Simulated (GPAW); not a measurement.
# Work function of Cl-GeGe-Cl chair monolayer at several levels, part 2 of 2

Aim: the work function of both faces of Cl-GeGe-Cl chair monolayer, and its spread over functionals and bases.

GPAW 26.7.0; GPAW, PAW setups; layer in a repeated cell with vacuum, relaxation of atoms and in-plane cell (the session's first sound run).

So far, upper work function (eV): step 3 (the slab's potential, PBE, GPAW) 6.23; step 5 (OptPBE vdW: xc = "optPBE-vdW", GPAW, PAW setups, GPAW) 6.44; step 6 (self-consistent run: xc = "RPBE") 6.17; step 7 (self-consistent run: xc = "vdW-DF2", GPAW, PAW setups, GPAW) 6.61; step 8 (self-consistent run: xc = "revPBE") 6.16.

## Step 9: Real-space grid: mode = "fd"

Level of this step: GPAW, PAW setups; slab in vacuum (GPAW).

A real-space grid is a second complete basis, so it checks the plane-wave result.

File run.py:

```python
import json
import numpy as np
from ase import Atoms
from gpaw import GPAW

slab = Atoms(
    ['Cl', 'Ge', 'Ge', 'Cl'],
    positions=[
        [2.11346, 1.22020, 8.00000],
        [2.11346, 1.22020, 10.19066],
        [0.00000, 2.44041, 10.87006],
        [0.00000, 2.44041, 13.06072]],
    cell=[[4.22691, -0.0, 0.0], [-2.11346, 3.66061, 0.0], [0.0, 0.0, 21.0607]],
    pbc=[True, True, False])

slab.calc = GPAW(mode='fd', h=0.18, xc='PBE', kpts={'size': (9, 9, 1), 'gamma': True},
                 occupations={'name': 'fermi-dirac', 'width': 0.05}, nbands='200%',
                 convergence={'density': 1e-05}, maxiter=200,
                 poissonsolver={'dipolelayer': 'xy'},
                 symmetry={'tolerance': 1e-3}, txt='slab.txt')
result = {}
energy = slab.get_potential_energy()
fermi = slab.calc.get_fermi_level()
v = slab.calc.get_electrostatic_potential().mean((0, 1)) - fermi
n = slab.calc.get_pseudo_density().mean((0, 1))
L = slab.cell[2, 2]
z = np.arange(len(v)) * L / len(v)
low, high = slab.positions[:, 2].min(), slab.positions[:, 2].max()
below, above = np.interp([low - 5.8, high + 5.8], z, v)
slopes = [np.interp(x, z, np.gradient(v, z)) for x in (low - 5.8, high + 5.8)]
eps = np.array([[slab.calc.get_eigenvalues(k, s) for k in range(len(slab.calc.get_ibz_k_points()))]
                for s in range(slab.calc.get_number_of_spins())]) - fermi
top, bottom = eps[eps < 0].max(), eps[eps > 0].min()
dipole = slab.get_dipole_moment()[2]
print(f'energy {energy:.4f} eV, Fermi level {fermi:.4f} eV, dipole {dipole:.5f} e A')
print(f'potential 5.8 A off the faces, from the Fermi level: lower {below:.4f} eV, upper {above:.4f} eV')
print(f'slope of the potential there: lower {slopes[0]:.5f}, upper {slopes[1]:.5f} eV/A')
print(f'nearest levels on the mesh: {top:.4f} and {bottom:.4f} eV')
print('magnetic moment', round(slab.get_magnetic_moment(), 3))
result.update(energy=energy, fermi=fermi, dipole=dipole, below=below, above=above, slopes=slopes, edges=[top, bottom],
              z=z.tolist(), v=v.tolist(), n=n.tolist(), positions=slab.positions.tolist(),
              forces=slab.get_forces(apply_constraint=False).tolist(), moments=slab.get_magnetic_moments().tolist())
json.dump(result, open('result.json', 'w'))
```

The run is started by

```
OMP_NUM_THREADS=1 OPENBLAS_NUM_THREADS=1 python run.py
```

The program printed:

```text
energy -14.7882 eV, Fermi level -6.2314 eV, dipole 0.00028 e A
potential 5.8 A off the faces, from the Fermi level: lower 6.2330 eV, upper 6.2297 eV
slope of the potential there: lower -0.00000, upper 0.00000 eV/A
nearest levels on the mesh: -0.0246 and 1.1834 eV
magnetic moment 0.0
```

Wall time 87 s (1 thread of Intel Xeon Platinum 8488C (Sapphire Rapids), shared host); peak memory 0.5 GiB.

Numbers from this step:

```yaml
dipole_along_the_normal: 2.80e-4 e·Å
levels_nearest_the_fermi_level_on_the_mesh: -0.02464, 1.183 eV from the Fermi level
upper_work_function: 6.230 eV
lower_work_function: 6.233 eV
```

Electrostatic potential energy of an electron (without an applied field's), less the Fermi level, planar mean against z:

z (Å), electrostatic potential energy of an electron (without an applied field's), less the Fermi level, planar mean (eV) and a bar from the least value:
```
      0.0        6.2 ##############################
      0.5        6.2 ##############################
      1.0        6.2 ##############################
      1.5        6.2 ##############################
      2.0        6.2 ##############################
      2.5        6.2 ##############################
      3.0        6.2 ##############################
      3.5        6.2 ##############################
      4.0        6.2 ##############################
      4.5        6.2 ##############################
      5.0        6.2 ##############################
      5.5        6.2 ##############################
      6.0        6.2 ##############################
      6.5        6.1 ##############################
      7.0        5.4 #############################
      7.5        1.4 ######################
      8.0       -6.8 #########
      8.5        0.6 #####################
      9.0        3.1 #########################
      9.5       -0.4 ####################
     10.0       -9.2 ######
     10.5      -12.9 
     11.0      -10.3 ####
     11.5       -1.2 ##################
     12.0        2.9 #########################
     12.5        1.4 ######################
     13.0       -6.6 ##########
     13.5        0.4 #####################
     14.0        5.2 ############################
     14.5        6.1 ##############################
     15.0        6.2 ##############################
     15.5        6.2 ##############################
     16.0        6.2 ##############################
     16.5        6.2 ##############################
     17.0        6.2 ##############################
     17.5        6.2 ##############################
     18.0        6.2 ##############################
     18.5        6.2 ##############################
     19.0        6.2 ##############################
     19.5        6.2 ##############################
     20.0        6.2 ##############################
     20.5        6.2 ##############################
```

The upper face's work function is 6.230 eV, against 6.232 eV in the first plane-wave PBE run at this geometry.

## Step 10: Atomic orbitals: mode = "lcao"

Atom-centred orbitals end a few angstrom from the surface, which tests how much the density's tail matters.

run.py, as its differences from that of step 9:

```diff
@@ -15,4 +15,4 @@
 
-slab.calc = GPAW(mode='fd', h=0.18, xc='PBE', kpts={'size': (9, 9, 1), 'gamma': True},
-                 occupations={'name': 'fermi-dirac', 'width': 0.05}, nbands='200%',
+slab.calc = GPAW(mode='lcao', basis='dzp', h=0.18, xc='PBE', kpts={'size': (9, 9, 1), 'gamma': True},
+                 occupations={'name': 'fermi-dirac', 'width': 0.05}, nbands='120%',
                  convergence={'density': 1e-05}, maxiter=200,
```

The program printed:

```text
energy -13.6464 eV, Fermi level -5.8641 eV, dipole 0.00028 e A
potential 5.8 A off the faces, from the Fermi level: lower 5.8658 eV, upper 5.8625 eV
slope of the potential there: lower -0.00000, upper -0.00000 eV/A
nearest levels on the mesh: -0.0223 and 1.1569 eV
magnetic moment 0.0
```

The job ended after 24 s (1 thread; peak memory 0.27 GiB).

This step gave:

```yaml
levels_nearest_the_fermi_level_on_the_mesh: -0.02234, 1.157 eV from the Fermi level
upper_work_function: 5.862 eV
lower_work_function: 5.866 eV
```

Electrostatic potential energy of an electron (without an applied field's), less the Fermi level, planar mean against z:

```csv
z (Å),"electrostatic potential energy of an electron (without an applied field's), less the Fermi level, planar mean (eV)"
0,5.86
1,5.87
2,5.87
3,5.87
4,5.87
5,5.87
6,5.86
7,5.18
8,-6.82
9,2.94
10,-9.32
11,-10.4
12,2.79
13,-6.60
14,4.99
15,5.86
16,5.86
17,5.86
18,5.86
19,5.86
20,5.86
```

The upper face's work function is 5.862 eV, against 6.232 eV in the first plane-wave PBE run at this geometry.

## Step 11: The ladder

Times are for 1 thread of Intel Xeon Platinum 8488C (Sapphire Rapids), shared host. Results by setting:

```csv
no.,run,upper work function (eV),lower work function (eV),time,memory (GiB)
1,pw,6.232,6.236,17 s,0.22
2,LDA,6.397,6.401,17 s,0.21
3,optPBE vdW,6.436,6.440,30 s,0.42
4,RPBE,6.174,6.177,18 s,0.22
5,vdW DF2,6.610,6.613,31 s,0.42
6,revPBE,6.161,6.165,17 s,0.22
7,fd,6.230,6.233,87 s,0.5
8,lcao,5.862,5.866,24 s,0.27
```

## Step 12: Side by side

Results and costs are gathered.

This step: comparison of work functions, dipole and cost (GPAW 26.7.0).

Ladder, by row:

```csv
step,code,"work function, upper (eV)","work function, lower (eV)",dipole (e Å),wall time (s),peak memory (GiB),threads
pw,GPAW,6.232,6.236,0.001612,17.14,0.22,1
LDA,GPAW,6.397,6.401,0.001629,16.7,0.21,1
optPBE-vdW,GPAW,6.436,6.44,0.001608,29.94,0.42,1
RPBE,GPAW,6.174,6.177,0.001606,17.5,0.22,1
vdW-DF2,GPAW,6.61,6.613,0.001608,31.34,0.42,1
revPBE,GPAW,6.161,6.165,0.001608,17.33,0.22,1
fd,GPAW,6.23,6.233,2.80e-4,87.42,0.5,1
lcao,GPAW,5.862,5.866,2.80e-4,24.05,0.27,1
```

## Step 13: A changed run

One more run, with changed settings.

This step: GPAW, PAW setups; slab in vacuum (GPAW 26.7.0).

run.py, as its differences from that of step 10:

```diff
@@ -3,3 +3,4 @@
 from ase import Atoms
-from gpaw import GPAW
+from gpaw import GPAW, PW
+from gpaw.external import ConstantElectricField
 
@@ -15,6 +16,7 @@
 
-slab.calc = GPAW(mode='lcao', basis='dzp', h=0.18, xc='PBE', kpts={'size': (9, 9, 1), 'gamma': True},
-                 occupations={'name': 'fermi-dirac', 'width': 0.05}, nbands='120%',
-                 convergence={'density': 1e-05}, maxiter=200,
+slab.calc = GPAW(mode=PW(400), xc='PBE', kpts={'size': (9, 9, 1), 'gamma': True},
+                 occupations={'name': 'fermi-dirac', 'width': 0.05}, nbands='200%',
+                 convergence={'density': 1e-05}, maxiter=50,
                  poissonsolver={'dipolelayer': 'xy'},
+                 external=ConstantElectricField(1.5, [0, 0, 1]),
                  symmetry={'tolerance': 1e-3}, txt='slab.txt')
```

The program printed:

```text
energy -15.4070 eV, Fermi level -4.2089 eV, dipole 1.00569 e A
potential 5.8 A off the faces, from the Fermi level: lower 13.5193 eV, upper 2.1162 eV
slope of the potential there: lower -0.39701, upper 0.00915 eV/A
nearest levels on the mesh: -0.0463 and 0.0720 eV
magnetic moment 0.0
```

Wall time 88 s (1 thread); peak memory 0.33 GiB.

The run finished. A setting was moved off its sound value on purpose, so it serves as a test and not as the result.

The fault put into the input: a field far too strong (field = 1.5).

Side by side:

```csv
quantity,this run,sound run,difference
dipole along the normal (e·Å),1.0057,0.0016123,1.00
```

The two runs differ clearly in the dipole along the normal: 1.01 e·Å against 0.00161 e·Å.

## Step 14: Outcome

- work function, both faces: 6.23 eV
- dipole along the normal: 0.0016 e Å, near the numerical noise

In words: With plane waves and PBE the work function is 6.23 eV on the upper face and 6.24 eV on the lower. Over the sound runs of the table the upper face's work function spans 5.862 (lcao) to 6.610 eV (vdW-DF2). Atomic orbitals miss the plane-wave value by -0.37 eV, since they describe the tail of the density in the vacuum poorly. The starting lattice was a guess from atomic radii; the relaxation moved it by 7 %. The small printed dipole stands for a step of -19 meV from the lower to the upper face, and the probes find -3.3 meV; values this small are near the numerical noise of both. A level lies at the Fermi level, so the layer came out without a gap at this level of theory, however far the next level lies. The layer's cell and atoms come from the relaxation; spin-orbit coupling and temperature are left out.

[Logs are printed without paths, hosts, clocks, repeated set-up lines and the standing remarks that a program may print on its own settings, such as how far it seeks lower states.]

[Hosts, paths, dates, database ids (printed as entryN), source tags and the programs' standing remarks are cut or masked in the printed files.]
